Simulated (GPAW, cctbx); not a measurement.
# By hand: from a DFT structure factor to an extinction distance in NbRh3

NbRh3, Pm-3m (no. 221), a = 3.8977 Å, b = 3.8977 Å, c = 3.8977 Å, α = 90.00°, β = 90.00°, γ = 90.00°.

| atom | mult. | x | y | z |
| --- | --- | --- | --- | --- |
| Rh1 | 3 | 0 | 1/2 | 1/2 |
| Nb1 | 1 | 0 | 0 | 0 |

The structure was built from the Cu3Au structure type, with a starting volume within about 10 % of a database entry's, and then relaxed; it need not be the stable form.

A DFT run (GPAW, PBE, 450 eV, 6×6×6 k-points, Fermi–Dirac width 0.1 eV) gives the static X-ray structure factor of 111 as 134.698 e for the conventional cell; superposed free atoms give 135.466 e. **Problem.** Find the Fourier component V of the crystal potential and the two-beam extinction distance at 200 kV in both cases.

## Step 1: Geometry

The cell volume is Ω = 59.21 Å³ and d(111) = 2.2503 Å, so g = 1/d = 0.4444 Å⁻¹.

## Step 2: The nuclei

Electrons feel nuclei as well as electrons, so the nuclear charges are summed with the same phases.

Phase sums Σ exp(2πi h·x), turned so that the total is real and positive: Rh +3.000, Nb +1.000. Then F_Z = 45 × (+3.000) + 41 × (+1.000) = 176.00 e. The electron term has the same sign for this reflection.

## Step 3: Mott–Bethe

Poisson's equation, term by term, gives V = (e/4πε₀)(F_Z − F)/(πΩg²), with e/4πε₀ = 14.3996 V Å.

The prefactor is 14.3996 × 2.2503²/(π × 59.21) = 0.39197 V per electron. Free atoms: (176.00 − 135.466) × 0.39197 = 15.888 V. Crystal: (176.00 − 134.698) × 0.39197 = 16.189 V. F changes by -0.57 % and V by +1.9 %: the same 0.77 e is measured against F_Z − F = 40.5 e in place of F = 135.5 e.

## Step 4: Extinction distance

In the two-beam case ξ = 1/(λU) with U = 2γm₀eV/h², that is ξ = 150.41 V Å²/(γλV).

At 200 kV, λ = 0.02508 Å and γ = 1.3914. Free atoms: ξ = 271 Å. Crystal: ξ = 266 Å. The thickness fringes go as sin²(πt/ξ), so the two patterns slip by a quarter of a period when t|1/ξ₁ − 1/ξ₀| = 1/4, at t ≈ 358 nm. Thermal motion, absorption and many-beam coupling, left out here, change a real pattern.

## Step 5: Answer

V(111) is 16.19 V against 15.89 V, and ξ is 266 against 271 Å. Limits: static atoms, two beams.

What the underlying runs cost (NbRh3), on shared hosts:

| program | run | level | atoms | k-mesh | cutoff | hardware | wall time |
| --- | --- | --- | --- | --- | --- | --- | --- |
| GPAW | relaxation | PBE | 4 | 5×5×5 | 570 eV | 4 MPI ranks of Arm Neoverse N1 | 50 s |
| GPAW | SCF and density | PBE | 4 | 6×6×6 | 450 eV | 4 MPI ranks of Arm Neoverse N1 | 19 s |
| cctbx | structure factors | – | – | – | – | 1 thread of Arm Neoverse N1 | 0.48 s |

Each time is that of one step. Some steps read the files of earlier runs, which need not all be listed here.
